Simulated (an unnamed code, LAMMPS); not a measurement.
# Liquid mixture of toluene and H2O at 300 K (108 atoms): support functions against a reference, part 2 of 3

Aim: test how closely localised support functions follow the reference on liquid mixture of toluene and H2O at 300 K (108 atoms), and at what cost. A setting counts as converged where the r.m.s. difference of forces stays under 1 % of the r.m.s. force.

unnamed code; Kohn-Sham DFT, PBE+D3(BJ), PAW (set soft_2), plane waves.

The cell: 42 C, 60 H and 6 O. The network of contacts between molecules at the start is that of the classical potential that made the cell. The density was typed from a rule of thumb and may lie off the real one at this temperature. Only the Γ point is sampled, in a cell whose shortest periodic width is 11 Å.

So far. Step 3 (Plane-wave single point): The r.m.s. force component of 0.96 eV/Å sets the scale for the differences below.

## Step 4: Support functions medium

With localised support functions most steps grow linearly with size, though the diagonalisation grows faster unless the density matrix is cut; this run measures error and cost at this size. Besides, the program derives a nominal cutoff of 464 eV for this run, against the reference's 420.

This step: Kohn-Sham DFT, PBE+D3(BJ), PAW (set soft_2), localised support functions (medium) (unnamed code).

input.yaml reads:

```yaml
crystal:
  lattice:
    - [10.72759, 0.0, 0.0]
    - [0.0, 10.72759, 0.0]
    - [0.0, 0.0, 10.72759]
  atoms:
    [... the 108 atom lines of step 3 ...]
kpoints:
  mp_grid: { grid: [1, 1, 1] }
hamiltonian:
  xc: pbe
  dispersion: d3bj
scf:
  occupations: { method: fixed }
  eigensolver: { kind: { support_functions: { accuracy: medium } } }
  max_iter: 150
output:
  forces: true
  eigenvalues: true
```

Command:

```
dft run input.yaml --threads 4 --pin off --max-ram 8192MiB --backend cpu --events-out ev --progress --plain --runs-dir out
```

The log of the run:

```text
Warning: scf.eigensolver.kind.support_functions: disabling space-group detection — the functions' gradient is summed over unrotated k-points, so no spatial operation reduces the k-mesh or symmetrises the density; time reversal is kept, so that k and −k are solved as one point where they differ and the mesh holds both, and exact exchange and, on two spinor components, a DFT+U term hold to it where the run has them: [...]
Warning: basis.ecutwfc = 464 eV, auto-derived: no grid that the accuracy of the support functions lays serves the files at the lower one that their records recommend; a deck with other species or settings can derive another value
settings of this run that can trade accuracy for cost: scf.eigensolver.kind.support_functions [...]
[...]
Crystal: 108 atoms, lattice volume = 1234.544 Å³
Basis set: ecut = 464 eV, 28113 PW (Γ), exchange–correlation on 160×160×160 points (8 copies of the dense FFT grid, shifted against one another)
Bands: 159, of which v1, the nominal top of the filled ones, is band 132 counted from 1 (131 counted from 0)
Symmetry: 1 space group operations
k-points: 1
[...]
SCF iter   1: F=—  HF=-14933.959851 eV  |F-HF|=—  |Δ(HF+E_count)|=         —  Δρ=1.07e-1  dr2=1.65e2  ethr=1.00e-1
[...]
SCF iter  11: F=—  HF=-14906.505699 eV  |F-HF|=—  |Δ(HF+E_count)|=   6.01e-4  Δρ=1.94e-5  dr2=9.26e-6  ethr=1.36e-8  κ⁻¹=1.4e-5(r=7)
SCF iter  12: F=-14906.506157 eV  HF=-14906.506157 eV  |F-HF|=4.98e-7  |Δ(HF+E_count)|=   4.58e-4  Δρ=1.06e-5  dr2=1.77e-6  ethr=3.51e-9
SCF 1 converged in 12 iterations: F = -14906.510879 eV  dr2 = 1.77e-6
[...]
SCF converged after 12 iterations
Stability not checked: this state was not tested for a lower state beside it, because the mixer in use, unlike msr1, does not test its closes by its own steps (another_mixer; see scf.mixing.algorithm and scf.lower_state_search)
Free energy (F): -14906.510879 eV
[...]
Internal energy: -14906.510879 eV  (E = F + TS)
E sigma→0 (E₀):  -14906.510879 eV
Fermi energy:    -1.346554 eV
[...]
Σ components = -14906.510879   (vs F -14906.510879, Δ=0.00e0)
--- Forces (eV/Å), atoms counted from 1 ---
  atom   1  C      0.36528018     1.96660484     0.10425197
  atom   2  C      1.36032165     3.14571507     3.25371983
  atom   3  C     -0.92533091    -2.17994632    -0.75012379
  atom   4  C     -1.26584204     0.65641806    -0.56015945
[...]
atom 108  H     -0.64481622    -0.68618742     0.44071477
  max |Σ_I F_I| component: 2.54e-3 eV/Å
--- Band table (eV) ---
[...]
```

Run time: 60 s. Hardware: 4 threads of Arm Neoverse V2, shared host; peak memory 2.9 GiB; 3.8 min of CPU time.

The program notes that the band table was not solved further than the SCF left it and it switched symmetry off.

Keys that differ from the reference: support_functions.accuracy = "medium" and scf.max_iter = 150.

Forces differ from the reference by 6.7 meV/Å r.m.s., 0.70 % of their size, within a tolerance of 1 %; the energy by -3.8 meV/atom. It took 60 s and 12 cycles; the reference's time can't be set against it, since the two runs asked for unlike analyses.

## Step 5: Support functions low

The cell is solved in localised support functions.

This step: Kohn-Sham DFT, PBE+D3(BJ), PAW (set soft_2), localised support functions (low) (unnamed code).

input.yaml, the sections that differ from step 4:

```yaml
scf:
  occupations: { method: fixed }
  eigensolver: { kind: { support_functions: { accuracy: low } } }
  max_iter: 150
# crystal, kpoints, hamiltonian, output: as in step 4
```

The log of the run:

```text
[...]
Crystal: 108 atoms, lattice volume = 1234.544 Å³
Basis set: ecut = 420 eV, 24111 PW (Γ), exchange–correlation on 150×150×150 points (8 copies of the dense FFT grid, shifted against one another)
Bands: 159, of which v1, the nominal top of the filled ones, is band 132 counted from 1 (131 counted from 0)
Symmetry: 1 space group operations
k-points: 1
[...]
SCF iter   1: F=—  HF=-14933.958842 eV  |F-HF|=—  |Δ(HF+E_count)|=         —  Δρ=1.07e-1  dr2=1.65e2  ethr=1.00e-1
[...]
SCF iter  10: F=—  HF=-14906.504577 eV  |F-HF|=—  |Δ(HF+E_count)|=   9.02e-4  Δρ=3.92e-5  dr2=3.57e-5  ethr=7.15e-8  κ⁻¹=7.3e-6(r=7)
SCF iter  11: F=-14906.505209 eV  HF=-14906.505210 eV  |F-HF|=8.31e-7  |Δ(HF+E_count)|=   6.33e-4  Δρ=1.92e-5  dr2=9.16e-6  ethr=1.35e-8
SCF 1 converged in 11 iterations: F = -14906.510655 eV  dr2 = 9.16e-6
[...]
SCF converged after 11 iterations
[...]
Free energy (F): -14906.510655 eV
[...]
Internal energy: -14906.510655 eV  (E = F + TS)
E sigma→0 (E₀):  -14906.510655 eV
Fermi energy:    -1.346677 eV
[...]
Σ components = -14906.510655   (vs F -14906.510655, Δ=0.00e0)
--- Forces (eV/Å), atoms counted from 1 ---
  atom   1  C      0.36533962     1.96641205     0.10411729
  atom   2  C      1.36037945     3.14564409     3.25354534
  atom   3  C     -0.92538365    -2.17984866    -0.74999195
  atom   4  C     -1.26594813     0.65626515    -0.56017986
[...]
atom 108  H     -0.64501201    -0.68665495     0.44065772
  max |Σ_I F_I| component: 2.12e-3 eV/Å
--- Band table (eV) ---
[...]
```

The job ended after 53 s (4 threads; peak memory 2.8 GiB; 3.4 min of CPU time).

Keys that differ from the reference: support_functions.accuracy = "low" and scf.max_iter = 150.

Forces differ from the reference by 6.8 meV/Å r.m.s., 0.71 % of their size, within a tolerance of 1 %; the energy by -3.8 meV/atom. It took 53 s and 11 cycles; the reference's time can't be set against it, since the two runs asked for unlike analyses.

## Step 6: Support functions high

The cell is solved in localised support functions. Besides, the program derives a nominal cutoff of 631 eV for this run, against the reference's 420.

This step: Kohn-Sham DFT, PBE+D3(BJ), PAW (set soft_2), localised support functions (high) (unnamed code).

input.yaml, the sections that differ from step 5:

```yaml
scf:
  occupations: { method: fixed }
  eigensolver: { kind: { support_functions: { accuracy: high } } }
  max_iter: 150
# crystal, kpoints, hamiltonian, output: as in step 5
```

The log of the run:

```text
[...]
Crystal: 108 atoms, lattice volume = 1234.544 Å³
Basis set: ecut = 631 eV, 44299 PW (Γ), exchange–correlation on 216×216×216 points (8 copies of the dense FFT grid, shifted against one another)
Bands: 159, of which v1, the nominal top of the filled ones, is band 132 counted from 1 (131 counted from 0)
Symmetry: 1 space group operations
k-points: 1
[...]
SCF iter   1: F=—  HF=-14933.399215 eV  |F-HF|=—  |Δ(HF+E_count)|=         —  Δρ=1.08e-1  dr2=1.68e2  ethr=1.00e-1
[...]
SCF iter  15: F=—  HF=-14906.515028 eV  |F-HF|=—  |Δ(HF+E_count)|=   1.52e-4  Δρ=1.15e-6  dr2=2.15e-8  ethr=2.32e-11  κ⁻¹=4.4e-6(r=7)
SCF iter  16: F=-14906.515070 eV  HF=-14906.515070 eV  |F-HF|=1.44e-9  |Δ(HF+E_count)|=   4.15e-5  Δρ=4.86e-7  dr2=6.20e-9  ethr=8.15e-12
SCF 1 converged in 16 iterations: F = -14906.515868 eV  dr2 = 6.20e-9
[...]
SCF converged after 16 iterations
[...]
Free energy (F): -14906.515868 eV
[...]
Internal energy: -14906.515868 eV  (E = F + TS)
E sigma→0 (E₀):  -14906.515868 eV
Fermi energy:    -1.346535 eV
[...]
Σ components = -14906.515868   (vs F -14906.515868, Δ=0.00e0)
--- Forces (eV/Å), atoms counted from 1 ---
  atom   1  C      0.36513513     1.96674919     0.10439782
  atom   2  C      1.36017533     3.14580968     3.25352834
  atom   3  C     -0.92548758    -2.18009213    -0.75017717
  atom   4  C     -1.26543667     0.65666990    -0.56016782
[...]
atom 108  H     -0.64477579    -0.68654252     0.44076557
  max |Σ_I F_I| component: 1.29e-4 eV/Å
--- Band table (eV) ---
[...]
```

The job ended after 5 min (4 threads; peak memory 7.3 GiB; 20 min of CPU time).

Keys that differ from the reference: support_functions.accuracy = "high" and scf.max_iter = 150.

Forces differ from the reference by 6.8 meV/Å r.m.s., 0.70 % of their size, within a tolerance of 1 %; the energy by -3.8 meV/atom. It took 5 min and 16 cycles; the reference's time can't be set against it, since the two runs asked for unlike analyses.

## Step 7: Support functions medium, radius 3.39 Å

The radius confines each support function; a larger one gives more freedom and more work per atom. Besides, the program derives a nominal cutoff of 464 eV for this run, against the reference's 420.

This step: Kohn-Sham DFT, PBE+D3(BJ), PAW (set soft_2), localised support functions (medium) (unnamed code).

input.yaml, the sections that differ from step 6:

```yaml
scf:
  occupations: { method: fixed }
  eigensolver: { kind: { support_functions: { accuracy: medium, radius: 3.39 } } }
  max_iter: 150
# crystal, kpoints, hamiltonian, output: as in step 6
```

The log of the run:

```text
[...]
Crystal: 108 atoms, lattice volume = 1234.544 Å³
Basis set: ecut = 464 eV, 28113 PW (Γ), exchange–correlation on 160×160×160 points (8 copies of the dense FFT grid, shifted against one another)
Bands: 159, of which v1, the nominal top of the filled ones, is band 132 counted from 1 (131 counted from 0)
Symmetry: 1 space group operations
k-points: 1
[...]
SCF iter   1: F=—  HF=-14934.805468 eV  |F-HF|=—  |Δ(HF+E_count)|=         —  Δρ=1.07e-1  dr2=1.63e2  ethr=1.00e-1
[...]
SCF iter  11: F=—  HF=-14906.505019 eV  |F-HF|=—  |Δ(HF+E_count)|=   6.63e-4  Δρ=1.67e-5  dr2=7.91e-6  ethr=1.33e-8  κ⁻¹=1.2e-5(r=7)
SCF iter  12: F=-14906.505524 eV  HF=-14906.505525 eV  |F-HF|=5.19e-7  |Δ(HF+E_count)|=   5.06e-4  Δρ=1.08e-5  dr2=1.70e-6  ethr=3.00e-9
SCF 1 converged in 12 iterations: F = -14906.510879 eV  dr2 = 1.70e-6
[...]
SCF converged after 12 iterations
[...]
Free energy (F): -14906.510879 eV
[...]
Internal energy: -14906.510879 eV  (E = F + TS)
E sigma→0 (E₀):  -14906.510879 eV
Fermi energy:    -1.346509 eV
[...]
Σ components = -14906.510879   (vs F -14906.510879, Δ=0.00e0)
--- Forces (eV/Å), atoms counted from 1 ---
  atom   1  C      0.36546306     1.96665701     0.10436620
  atom   2  C      1.36018400     3.14582145     3.25359904
  atom   3  C     -0.92548625    -2.18021535    -0.75028051
  atom   4  C     -1.26579534     0.65651769    -0.56014851
[...]
atom 108  H     -0.64472597    -0.68631719     0.44060525
  max |Σ_I F_I| component: 2.47e-3 eV/Å
--- Band table (eV) ---
[...]
```

Wall time 58 s (4 threads); peak memory 2.9 GiB.

Keys that differ from the reference: support_functions.accuracy = "medium", support_functions.radius = 3.39 and scf.max_iter = 150.

Forces differ from the reference by 6.7 meV/Å r.m.s., 0.69 % of their size, within a tolerance of 1 %; the energy by -3.8 meV/atom. It took 58 s and 12 cycles; the reference's time can't be set against it, since the two runs asked for unlike analyses.

## Step 8: Support functions medium, radius 3.67 Å

The radius confines each support function; a larger one gives more freedom and more work per atom. Besides, the program derives a nominal cutoff of 464 eV for this run, against the reference's 420.

input.yaml, the sections that differ from step 7:

```yaml
scf:
  occupations: { method: fixed }
  eigensolver: { kind: { support_functions: { accuracy: medium, radius: 3.67 } } }
  max_iter: 150
# crystal, kpoints, hamiltonian, output: as in step 7
```

The log of the run:

```text
[...]
Crystal: 108 atoms, lattice volume = 1234.544 Å³
Basis set: ecut = 464 eV, 28113 PW (Γ), exchange–correlation on 160×160×160 points (8 copies of the dense FFT grid, shifted against one another)
Bands: 159, of which v1, the nominal top of the filled ones, is band 132 counted from 1 (131 counted from 0)
Symmetry: 1 space group operations
k-points: 1
[...]
SCF iter   1: F=—  HF=-14933.978473 eV  |F-HF|=—  |Δ(HF+E_count)|=         —  Δρ=1.07e-1  dr2=1.66e2  ethr=1.00e-1
[...]
SCF iter  11: F=—  HF=-14906.507457 eV  |F-HF|=—  |Δ(HF+E_count)|=   4.20e-4  Δρ=1.87e-5  dr2=8.91e-6  ethr=1.32e-8  κ⁻¹=1.3e-5(r=7)
SCF iter  12: F=-14906.507772 eV  HF=-14906.507773 eV  |F-HF|=4.13e-7  |Δ(HF+E_count)|=   3.15e-4  Δρ=1.00e-5  dr2=1.65e-6  ethr=3.38e-9
SCF 1 converged in 12 iterations: F = -14906.510879 eV  dr2 = 1.65e-6
[...]
SCF converged after 12 iterations
[...]
Free energy (F): -14906.510879 eV
[...]
Internal energy: -14906.510879 eV  (E = F + TS)
E sigma→0 (E₀):  -14906.510879 eV
Fermi energy:    -1.346562 eV
[...]
Σ components = -14906.510879   (vs F -14906.510879, Δ=0.00e0)
--- Forces (eV/Å), atoms counted from 1 ---
  atom   1  C      0.36516813     1.96661100     0.10426675
  atom   2  C      1.36023414     3.14602400     3.25350894
  atom   3  C     -0.92545638    -2.18027062    -0.75002145
  atom   4  C     -1.26561653     0.65626224    -0.56021548
[...]
atom 108  H     -0.64480022    -0.68658011     0.44085798
  max |Σ_I F_I| component: 9.17e-4 eV/Å
--- Band table (eV) ---
[...]
```

Elapsed: 65 s, on 4 threads; peak memory 3.1 GiB.

Keys that differ from the reference: support_functions.accuracy = "medium", support_functions.radius = 3.67 and scf.max_iter = 150.

Forces differ from the reference by 6.7 meV/Å r.m.s., 0.70 % of their size, within a tolerance of 1 %; the energy by -3.8 meV/atom. It took 65 s and 12 cycles; the reference's time can't be set against it, since the two runs asked for unlike analyses.

## Step 9: Support functions medium, radius 3.92 Å

The radius confines each support function; a larger one gives more freedom and more work per atom. Besides, the program derives a nominal cutoff of 464 eV for this run, against the reference's 420.

input.yaml, the sections that differ from step 8:

```yaml
scf:
  occupations: { method: fixed }
  eigensolver: { kind: { support_functions: { accuracy: medium, radius: 3.92 } } }
  max_iter: 150
# crystal, kpoints, hamiltonian, output: as in step 8
```

The log of the run:

```text
[...]
Crystal: 108 atoms, lattice volume = 1234.544 Å³
Basis set: ecut = 464 eV, 28113 PW (Γ), exchange–correlation on 160×160×160 points (8 copies of the dense FFT grid, shifted against one another)
Bands: 159, of which v1, the nominal top of the filled ones, is band 132 counted from 1 (131 counted from 0)
Symmetry: 1 space group operations
k-points: 1
[...]
SCF iter   1: F=—  HF=-14933.863457 eV  |F-HF|=—  |Δ(HF+E_count)|=         —  Δρ=1.08e-1  dr2=1.67e2  ethr=1.00e-1
[...]
SCF iter  11: F=—  HF=-14906.509039 eV  |F-HF|=—  |Δ(HF+E_count)|=   2.50e-4  Δρ=1.79e-5  dr2=8.12e-6  ethr=1.24e-8  κ⁻¹=1.3e-5(r=7)
SCF iter  12: F=-14906.509223 eV  HF=-14906.509223 eV  |F-HF|=2.40e-7  |Δ(HF+E_count)|=   1.84e-4  Δρ=8.95e-6  dr2=1.39e-6  ethr=3.08e-9
SCF 1 converged in 12 iterations: F = -14906.510879 eV  dr2 = 1.39e-6
[...]
SCF converged after 12 iterations
[...]
Free energy (F): -14906.510879 eV
[...]
Internal energy: -14906.510879 eV  (E = F + TS)
E sigma→0 (E₀):  -14906.510879 eV
Fermi energy:    -1.346582 eV
[...]
Σ components = -14906.510879   (vs F -14906.510879, Δ=0.00e0)
--- Forces (eV/Å), atoms counted from 1 ---
  atom   1  C      0.36518591     1.96656191     0.10435240
  atom   2  C      1.36015968     3.14569917     3.25357720
  atom   3  C     -0.92547640    -2.18022643    -0.75008661
  atom   4  C     -1.26567417     0.65643400    -0.56018118
[...]
atom 108  H     -0.64489191    -0.68632276     0.44079414
  max |Σ_I F_I| component: 4.82e-4 eV/Å
--- Band table (eV) ---
[...]
```

Wall time 77 s (4 threads); peak memory 3.4 GiB; 5 min of CPU time.

Keys that differ from the reference: support_functions.accuracy = "medium", support_functions.radius = 3.92 and scf.max_iter = 150.

Forces differ from the reference by 6.7 meV/Å r.m.s., 0.69 % of their size, within a tolerance of 1 %; the energy by -3.8 meV/atom. It took 77 s and 12 cycles; the reference's time can't be set against it, since the two runs asked for unlike analyses.

## Step 10: Support functions medium, radius 4.2 Å

The radius confines each support function; a larger one gives more freedom and more work per atom. Besides, the program derives a nominal cutoff of 464 eV for this run, against the reference's 420.

input.yaml, the sections that differ from step 9:

```yaml
scf:
  occupations: { method: fixed }
  eigensolver: { kind: { support_functions: { accuracy: medium, radius: 4.2 } } }
  max_iter: 150
# crystal, kpoints, hamiltonian, output: as in step 9
```

The log of the run:

```text
[...]
Crystal: 108 atoms, lattice volume = 1234.544 Å³
Basis set: ecut = 464 eV, 28113 PW (Γ), exchange–correlation on 160×160×160 points (8 copies of the dense FFT grid, shifted against one another)
Bands: 159, of which v1, the nominal top of the filled ones, is band 132 counted from 1 (131 counted from 0)
Symmetry: 1 space group operations
k-points: 1
[...]
SCF iter   1: F=—  HF=-14933.948930 eV  |F-HF|=—  |Δ(HF+E_count)|=         —  Δρ=1.08e-1  dr2=1.67e2  ethr=1.00e-1
[...]
SCF iter  11: F=—  HF=-14906.509938 eV  |F-HF|=—  |Δ(HF+E_count)|=   1.51e-4  Δρ=1.75e-5  dr2=7.43e-6  ethr=1.16e-8  κ⁻¹=1.1e-5(r=7)
SCF iter  12: F=-14906.510046 eV  HF=-14906.510046 eV  |F-HF|=1.64e-7  |Δ(HF+E_count)|=   1.08e-4  Δρ=8.35e-6  dr2=1.25e-6  ethr=2.81e-9
SCF 1 converged in 12 iterations: F = -14906.510879 eV  dr2 = 1.25e-6
[...]
SCF converged after 12 iterations
[...]
Free energy (F): -14906.510879 eV
[...]
Internal energy: -14906.510879 eV  (E = F + TS)
E sigma→0 (E₀):  -14906.510879 eV
Fermi energy:    -1.346619 eV
[...]
Σ components = -14906.510879   (vs F -14906.510879, Δ=0.00e0)
--- Forces (eV/Å), atoms counted from 1 ---
  atom   1  C      0.36523303     1.96649930     0.10431745
  atom   2  C      1.36016457     3.14572320     3.25348059
  atom   3  C     -0.92552053    -2.18018259    -0.75012914
  atom   4  C     -1.26550298     0.65660532    -0.56015880
[...]
atom 108  H     -0.64484800    -0.68638515     0.44073503
  max |Σ_I F_I| component: 7.51e-4 eV/Å
--- Band table (eV) ---
[...]
```

It took 95 s on 4 threads; peak memory 3.9 GiB.

Keys that differ from the reference: support_functions.accuracy = "medium", support_functions.radius = 4.2 and scf.max_iter = 150.

Forces differ from the reference by 6.7 meV/Å r.m.s., 0.69 % of their size, within a tolerance of 1 %; the energy by -3.8 meV/atom. It took 95 s and 12 cycles; the reference's time can't be set against it, since the two runs asked for unlike analyses.

[end of part 2 of 3]

[Logs are printed without paths, hosts, clocks, repeated set-up lines and the standing remarks that a program may print on its own settings, such as how far it seeks lower states.]

[Hosts, paths, dates, database ids (printed as entryN), source tags and the programs' standing remarks are cut or masked in the printed files.]
